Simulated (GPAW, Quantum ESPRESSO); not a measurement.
# Core-hole calculation of the O K edge in CdH2O2 (P-3m1), part 4 of 6

Do two independent programs agree on the O K edge of CdH2O2 (P-3m1)? The same cell and functional are run with XSpectra and with GPAW.

Quantum ESPRESSO 7.5 and GPAW 26.7.0; core-hole supercells, plane-wave PAW LDA.

So far. Step 8 (Spectrum with FCH, O atom 2 (Quantum ESPRESSO)): The hole costs E(hole) − E(ground) = 527.96 eV, and the lowest empty level of the hole cell lies at 5.83 eV, which puts the zero at 533.79 eV. One term is added: -8.83 eV, since the hole is spin-paired here and a spin-polarised one costs that much less in the free atom (computed apart). The photon energy is then 524.96 eV.

### 12. Ground state of the crystal (GPAW)

Level of this step: plane-wave PAW DFT, LDA, self-consistent field (GPAW).

The second program starts from its own ground state, on the same cell and functional.

Contents of scf.py:

```python
import numpy as np
from ase import Atoms
from ase.parallel import parprint, paropen
from gpaw import GPAW, PW, FermiDirac, Mixer, MixerDif, setup_paths
from gpaw.test import gen
setup_paths.insert(0, '.')
gen('O', name='nch1s', xcname='LDA', corehole=(1, 0, 0), write_xml=True)
from gpaw.mpi import world
world.barrier()

atoms = Atoms('CdO2H2',
    cell=[[3.51552596, 0, 0],
     [-1.75776298, 3.04453479, 0],
     [0, 0, 4.64297929]],
    scaled_positions=[[0, 0, 0],
     [0.33333333, 0.66666667, 0.240628],
     [0.66666667, 0.33333333, 0.759372],
     [0.33333333, 0.66666667, 0.44903928],
     [0.66666667, 0.33333333, 0.55096072]],
    pbc=True)
atoms.calc = calc = GPAW(legacy_gpaw=True, mode=PW(500), xc='LDA', setups={1: 'nch1s'},
    kpts={'size': (8, 8, 6), 'gamma': True}, occupations=FermiDirac(0.05),
    charge=0, mixer=Mixer(0.1, 5, 50), maxiter=150,
    convergence={'density': 0.0001}, txt='scf.txt')
energy = atoms.get_potential_energy() + calc.get_reference_energy()
ef = calc.get_fermi_level()
out = dict(energy=energy, fermi=ef, forces=atoms.get_forces().tolist())
parprint(f'all-electron energy {energy:.4f} eV, Fermi level {ef:.4f} eV')
ev = np.array([[calc.get_eigenvalues(k, s) for k in range(len(calc.get_ibz_k_points()))] for s in range(calc.get_number_of_spins())])
out['homo'], out['lumo'], out['counts'] = ev[ev < ef].max(), ev[ev > ef].min(), sorted(set((ev < ef).sum((0, 2)).tolist()))
out['filled'] = (ev[:, 0] < ef).sum(1).tolist()
import json
with paropen('out.json', 'w') as f:
    json.dump(out, f)
```

Command:

```bash
$ OMP_NUM_THREADS=1 mpirun -n 4 gpaw python scf.py
```

Numbers of over 12 decimals in the logs are rounded to 6 here.

What it wrote:

```text
Input parameters:
  convergence: {density: 0.0001}
  kpts: {gamma: True,
         size: (8, 8, 6)}
  maxiter: 150
  mixer: {backend: pulay,
          beta: 0.1,
          method: separate,
          nmaxold: 5,
          weight: 50}
  mode: {ecut: 500.0,
         name: pw}
  occupations: {fixmagmom: False,
                name: fermi-dirac,
                width: 0.05}
  setups: {1: nch1s}

Initialize ...

[...]
2s(2) :    -0.872866     1.079797
*s    :     0.127134
2p(4) :    -0.337925     0.876472
*p    :     0.662075
*d    :     0.000000
--------------------------------

Diagonalizing with gridspacing h=0.050

state   all-electron     PAW
-------------------------------
2s:      -0.872866    -0.873954
2p:      -0.337925    -0.341740
*d:                    0.050276
*f:                    0.077289
-------------------------------
all-electron energy -156140.9671 eV, Fermi level 3.0271 eV
[key lines of the parts left out:]
Converged after 13 iterations.
Dipole moment: (-0.000000, 0.000000, -0.000000) |e|*Ang
Free energy:    -24.926367
Fermi level: 3.02708
```

The mesh shows a gap of 1.53 eV, so the hole is first treated in a charged cell, without the excited electron.

### 13. Spectrum without a core hole, O atom 2 (GPAW)

This cheap baseline ignores the attraction of the hole: it shows the absorber's empty states as they are in the ground state. The data set with a hole of occupation 0 only carries the core orbital.

Contents of xas.py:

```python
import numpy as np
from ase import Atoms
from ase.parallel import parprint, paropen
from gpaw import GPAW, PW, FermiDirac, Mixer, MixerDif, setup_paths
from gpaw.test import gen
setup_paths.insert(0, '.')
gen('O', name='nch1s', xcname='LDA', corehole=(1, 0, 0), write_xml=True)
from gpaw.mpi import world
world.barrier()

atoms = Atoms('CdO2H2',
    cell=[[3.51552596, 0, 0],
     [-1.75776298, 3.04453479, 0],
     [0, 0, 4.64297929]],
    scaled_positions=[[0, 0, 0],
     [0.33333333, 0.66666667, 0.240628],
     [0.66666667, 0.33333333, 0.759372],
     [0.33333333, 0.66666667, 0.44903928],
     [0.66666667, 0.33333333, 0.55096072]],
    pbc=True)
atoms.calc = calc = GPAW(legacy_gpaw=True, mode=PW(500), xc='LDA', setups={1: 'nch1s'},
    kpts={'size': (8, 8, 6), 'gamma': True}, occupations=FermiDirac(0.02),
    charge=0, mixer=Mixer(0.1, 5, 50), maxiter=150,
    convergence={'density': 0.0001}, txt='scf.txt')
energy = atoms.get_potential_energy() + calc.get_reference_energy()
ef = calc.get_fermi_level()
out = dict(energy=energy, fermi=ef, forces=atoms.get_forces().tolist())
parprint(f'all-electron energy {energy:.4f} eV, Fermi level {ef:.4f} eV')
ev = np.array([[calc.get_eigenvalues(k, s) for k in range(len(calc.get_ibz_k_points()))] for s in range(calc.get_number_of_spins())])
out['homo'], out['lumo'], out['counts'] = ev[ev < ef].max(), ev[ev > ef].min(), sorted(set((ev < ef).sum((0, 2)).tolist()))
out['filled'] = (ev[:, 0] < ef).sum(1).tolist()

from ase.units import Ha
from gpaw.xas import dipole_matrix_elements
nb = int(calc.get_number_of_electrons() / 2) + 33
top = nb
nscf = calc.fixed_density(kpts={'size': (7, 7, 5), 'gamma': True},
    convergence={'eigenstates': 1.0}, txt='nscf.txt')
nscf.diagonalize_full_hamiltonian(nbands=nb)
cell = atoms.cell.array
ops = [cell.T @ U.T @ np.linalg.inv(cell.T) for U in nscf.wfs.kd.symmetry.op_scc]
filled = [13]  # bands filled in the ground state, by spin
E = np.arange(-25, 34, 0.1)
fwhm = np.interp(E, [4, 25], [0.9, 3.5])
Y, X, zero, highest = 0, 0, 1e9, 1e9
for spin in range(nscf.get_number_of_spins()):
    wfs = nscf.wfs
    A = dipole_matrix_elements(wfs.setups[1])
    eps = np.zeros((wfs.kd.nibzkpts, nb))
    d = np.zeros((3, A.shape[1], wfs.kd.nibzkpts, nb), complex)
    for kpt in wfs.kpt_u:
        if kpt.s == spin and 1 in kpt.P_ani:
            eps[kpt.k] = kpt.eps_n * Ha
            d[:, :, kpt.k] = (kpt.weight * wfs.nspins / 2) ** 0.5 * np.inner(A, kpt.P_ani[1])
    world.sum(eps)
    world.sum(d)
    T = np.einsum('amkn,bmkn->abkn', d, d.conj()).real
    T = sum(np.einsum('ai,ijkn,bj->abkn', R, T, R) for R in ops) / len(ops)
    empty = np.ones_like(eps, bool) & (np.arange(nb) >= filled[spin])
    zero, highest = min(zero, eps[empty].min()), min(highest, eps[:, top - 1].min())
    lines = [(eps, T, empty)] if spin == 0 else lines + [(eps, T, empty)]
for eps, T, empty in lines:
    f = np.einsum('aakn->akn', T).reshape(3, -1)
    x = eps.ravel() - zero
    w = np.interp(x, E, fwhm) / 2.35482
    g = np.exp(-0.5 * ((E[:, None] - x) / w) ** 2) / (w * (2 * np.pi) ** 0.5)
    Y = Y + (f * empty.ravel()) @ g.T
    X = X + (f * ~empty.ravel()) @ g.T
out.update(E=E.round(2).tolist(), xas=Y.tolist(), xes=X.tolist(), zero=zero, valid=highest - zero, nk=len(eps), nb=nb)
for i in range(0, len(E), 10):
    parprint(f'{E[i]:7.2f}', *(f'{v:10.3e}' for v in Y[:, i]))
import json
with paropen('out.json', 'w') as f:
    json.dump(out, f)
```

Command:

```bash
$ OMP_NUM_THREADS=1 mpirun -n 4 gpaw python xas.py
```

What it wrote:

```text
Input parameters:
  convergence: {density: 0.0001}
  kpts: {gamma: True,
         size: (8, 8, 6)}
  maxiter: 150
  mixer: {backend: pulay,
          beta: 0.1,
          method: separate,
          nmaxold: 5,
          weight: 50}
  mode: {ecut: 500.0,
         name: pw}
  occupations: {fixmagmom: False,
                name: fermi-dirac,
                width: 0.02}
  setups: {1: nch1s}

Initialize ...

[...]
*p    :     0.662075
*d    :     0.000000
--------------------------------

Diagonalizing with gridspacing h=0.050

state   all-electron     PAW
-------------------------------
2s:      -0.872866    -0.873954
2p:      -0.337925    -0.341740
*d:                    0.050276
*f:                    0.077289
-------------------------------
all-electron energy -156140.9671 eV, Fermi level 2.6185 eV
[...]
32.00  6.905e-05  6.905e-05  7.375e-05
  33.00  6.799e-05  6.799e-05  7.765e-05
[key lines of the parts left out:]
Converged after 13 iterations.
Dipole moment: (-0.000000, 0.000000, -0.000000) |e|*Ang
Free energy:    -24.926367
Fermi level: 2.61850
```

The O K spectrum, O atom 2, no core hole (energy from the lowest empty level; intensity scaled to a mean of 1 over the first 20 eV; polarised curves are means over the symmetry-equivalent atoms):

```csv
E (eV),isotropic,ε ⊥ c,ε ∥ c
-2.0,0.00,0.00,0.00
-1.5,0.00,0.00,0.00
-1.0,0.00,0.00,0.00
-0.5,0.00,0.00,0.00
0.0,0.00,0.00,0.01
0.5,0.04,0.05,0.02
1.0,0.12,0.15,0.05
1.5,0.15,0.18,0.10
2.0,0.28,0.33,0.18
2.5,0.55,0.68,0.30
3.0,0.57,0.69,0.33
3.5,0.94,1.15,0.52
4.0,1.44,1.81,0.70
4.5,1.64,2.00,0.91
5.0,1.75,2.12,1.00
5.5,1.47,1.68,1.05
6.0,1.31,1.38,1.17
6.5,1.63,1.63,1.63
7.0,2.33,2.20,2.58
7.5,2.49,2.14,3.18
8.0,2.03,1.52,3.06
8.5,1.54,1.04,2.56
9.0,1.34,0.87,2.28
9.5,1.44,0.87,2.58
10.0,1.65,0.92,3.11
10.5,1.71,0.97,3.19
11.0,1.55,1.01,2.62
11.5,1.25,0.99,1.77
12.0,0.94,0.89,1.05
12.5,0.75,0.81,0.62
13.0,0.67,0.80,0.41
13.5,0.64,0.80,0.32
14.0,0.57,0.71,0.29
14.5,0.48,0.56,0.30
15.0,0.42,0.46,0.34
15.5,0.42,0.43,0.41
16.0,0.47,0.45,0.49
16.5,0.52,0.49,0.58
17.0,0.58,0.53,0.66
17.5,0.63,0.57,0.74
18.0,0.68,0.59,0.84
18.5,0.74,0.63,0.96
19.0,0.81,0.66,1.11
19.5,0.90,0.71,1.27
20.0,0.98,0.75,1.45
20.5,1.07,0.81,1.60
21.0,1.15,0.88,1.70
21.5,1.22,0.96,1.72
22.0,1.25,1.05,1.65
22.5,1.25,1.12,1.49
23.0,1.21,1.18,1.27
23.5,1.15,1.20,1.04
24.0,1.09,1.21,0.85
24.5,1.03,1.18,0.74
25.0,0.99,1.14,0.69
25.5,0.95,1.08,0.71
26.0,0.91,1.00,0.75
26.5,0.87,0.90,0.80
27.0,0.82,0.81,0.83
27.5,0.77,0.74,0.84
28.0,0.73,0.68,0.84
28.5,0.71,0.66,0.82
29.0,0.71,0.66,0.80
29.5,0.72,0.68,0.79
30.0,0.74,0.72,0.80
30.5,0.78,0.76,0.81
31.0,0.82,0.80,0.84
31.5,0.85,0.84,0.88
32.0,0.88,0.86,0.91
```

Main maxima below 24 eV (height): 4.9 eV (1.76), 7.3 eV (2.53), 10.4 eV (1.72) and 22.2 eV (1.25). 

The same matrix elements for filled bands give the O K emission of O atom 2 (ground-state approximation; energy from the lowest empty level, largest value 1):

```
E (eV)  emission
-24.00      0.00
-23.25      0.00
-22.50      0.00
-21.75      0.00
-21.00      0.00
-20.25      0.00
-19.50      0.03
-18.75      0.02
-18.00      0.00
-17.25      0.00
-16.50      0.00
-15.75      0.00
-15.00      0.00
-14.25      0.00
-13.50      0.00
-12.75      0.00
-12.00      0.00
-11.25      0.00
-10.50      0.00
 -9.75      0.01
 -9.00      0.14
 -8.25      0.45
 -7.50      0.33
 -6.75      0.23
 -6.00      0.29
 -5.25      0.42
 -4.50      0.41
 -3.75      0.86
 -3.00      0.99
 -2.25      0.91
 -1.50      0.44
 -0.75      0.02
  0.00      0.00
  0.75      0.00
  1.50      0.00
  2.25      0.00
  3.00      0.00
```

Emission maxima: -8.0 eV (0.46) and -3.2 eV (1.00).

### 14. Reference energy of the supercell (GPAW)

Total energies of two programs can't be mixed, so the cell and mesh of GPAW's hole run get a reference energy of their own.

Changes to scf.py since step 12:

```diff
@@ -10,14 +10,24 @@
 
-atoms = Atoms('CdO2H2',
-    cell=[[3.51552596, 0, 0],
-     [-1.75776298, 3.04453479, 0],
-     [0, 0, 4.64297929]],
+atoms = Atoms('Cd3O6H6',
+    cell=[[-3.51552596, 0, 4.64297929],
+     [1.75776298, 3.04453479, 4.64297929],
+     [-1.75776298, 3.04453479, -4.64297929]],
     scaled_positions=[[0, 0, 0],
-     [0.33333333, 0.66666667, 0.240628],
-     [0.66666667, 0.33333333, 0.759372],
-     [0.33333333, 0.66666667, 0.44903928],
-     [0.66666667, 0.33333333, 0.55096072]],
+     [0.33333333, 0.33333333, 0.66666667],
+     [0.66666667, 0.66666667, 0.33333333],
+     [0.08020933, 0.41354267, 0.253124],
+     [0.41354267, 0.746876, 0.91979067],
+     [0.746876, 0.08020933, 0.58645733],
+     [0.91979067, 0.58645733, 0.746876],
+     [0.253124, 0.91979067, 0.41354267],
+     [0.58645733, 0.253124, 0.08020933],
+     [0.14967976, 0.48301309, 0.18365357],
+     [0.48301309, 0.81634643, 0.85032024],
+     [0.81634643, 0.14967976, 0.51698691],
+     [0.85032024, 0.51698691, 0.81634643],
+     [0.18365357, 0.85032024, 0.48301309],
+     [0.51698691, 0.18365357, 0.14967976]],
     pbc=True)
-atoms.calc = calc = GPAW(legacy_gpaw=True, mode=PW(500), xc='LDA', setups={1: 'nch1s'},
-    kpts={'size': (8, 8, 6), 'gamma': True}, occupations=FermiDirac(0.05),
+atoms.calc = calc = GPAW(legacy_gpaw=True, mode=PW(500), xc='LDA', setups={3: 'nch1s'},
+    kpts={'size': (4, 4, 4), 'gamma': True}, occupations=FermiDirac(0.02),
     charge=0, mixer=Mixer(0.1, 5, 50), maxiter=150,
```

Command:

```bash
$ OMP_NUM_THREADS=1 mpirun -n 4 gpaw python scf.py
```

What it wrote:

```text
Input parameters:
  convergence: {density: 0.0001}
  kpts: {gamma: True,
         size: (4, 4, 4)}
  maxiter: 150
  mixer: {backend: pulay,
          beta: 0.1,
          method: separate,
          nmaxold: 5,
          weight: 50}
  mode: {ecut: 500.0,
         name: pw}
  occupations: {fixmagmom: False,
                name: fermi-dirac,
                width: 0.02}
  setups: {3: nch1s}

Initialize ...

[...]
2s(2) :    -0.872866     1.079797
*s    :     0.127134
2p(4) :    -0.337925     0.876472
*p    :     0.662075
*d    :     0.000000
--------------------------------

Diagonalizing with gridspacing h=0.050

state   all-electron     PAW
-------------------------------
2s:      -0.872866    -0.873954
2p:      -0.337925    -0.341740
*d:                    0.050276
*f:                    0.077289
-------------------------------
all-electron energy -468422.9091 eV, Fermi level 2.7037 eV
[key lines of the parts left out:]
Converged after 14 iterations.
Dipole moment: (-0.000000, -0.000000, 0.000000) |e|*Ang
Free energy:    -74.787011
Fermi level: 2.70366
```

Reference energy: -468422.909 eV with the cores included.

(Part 4 of 6 ends here.)

[Banner, clock and machine lines of the logs are left out without a mark of their own.]

[Logs are printed without paths, hosts, clocks, repeated set-up lines and the standing remarks that a program may print on its own settings, such as how far it seeks lower states.]

[Hosts, paths, dates, database ids (printed as entryN), source tags and the programs' standing remarks are cut or masked in the printed files.]

[Lists of maxima count a maximum above −3 eV only where it reaches 4 % of the highest in the window and stands out from its surroundings by 2 % of it (1.5 % where it reaches 55 %); shoulders and weaker maxima are passed over, and of the rest the first, up to two pre-edge ones and the few strongest are named.]
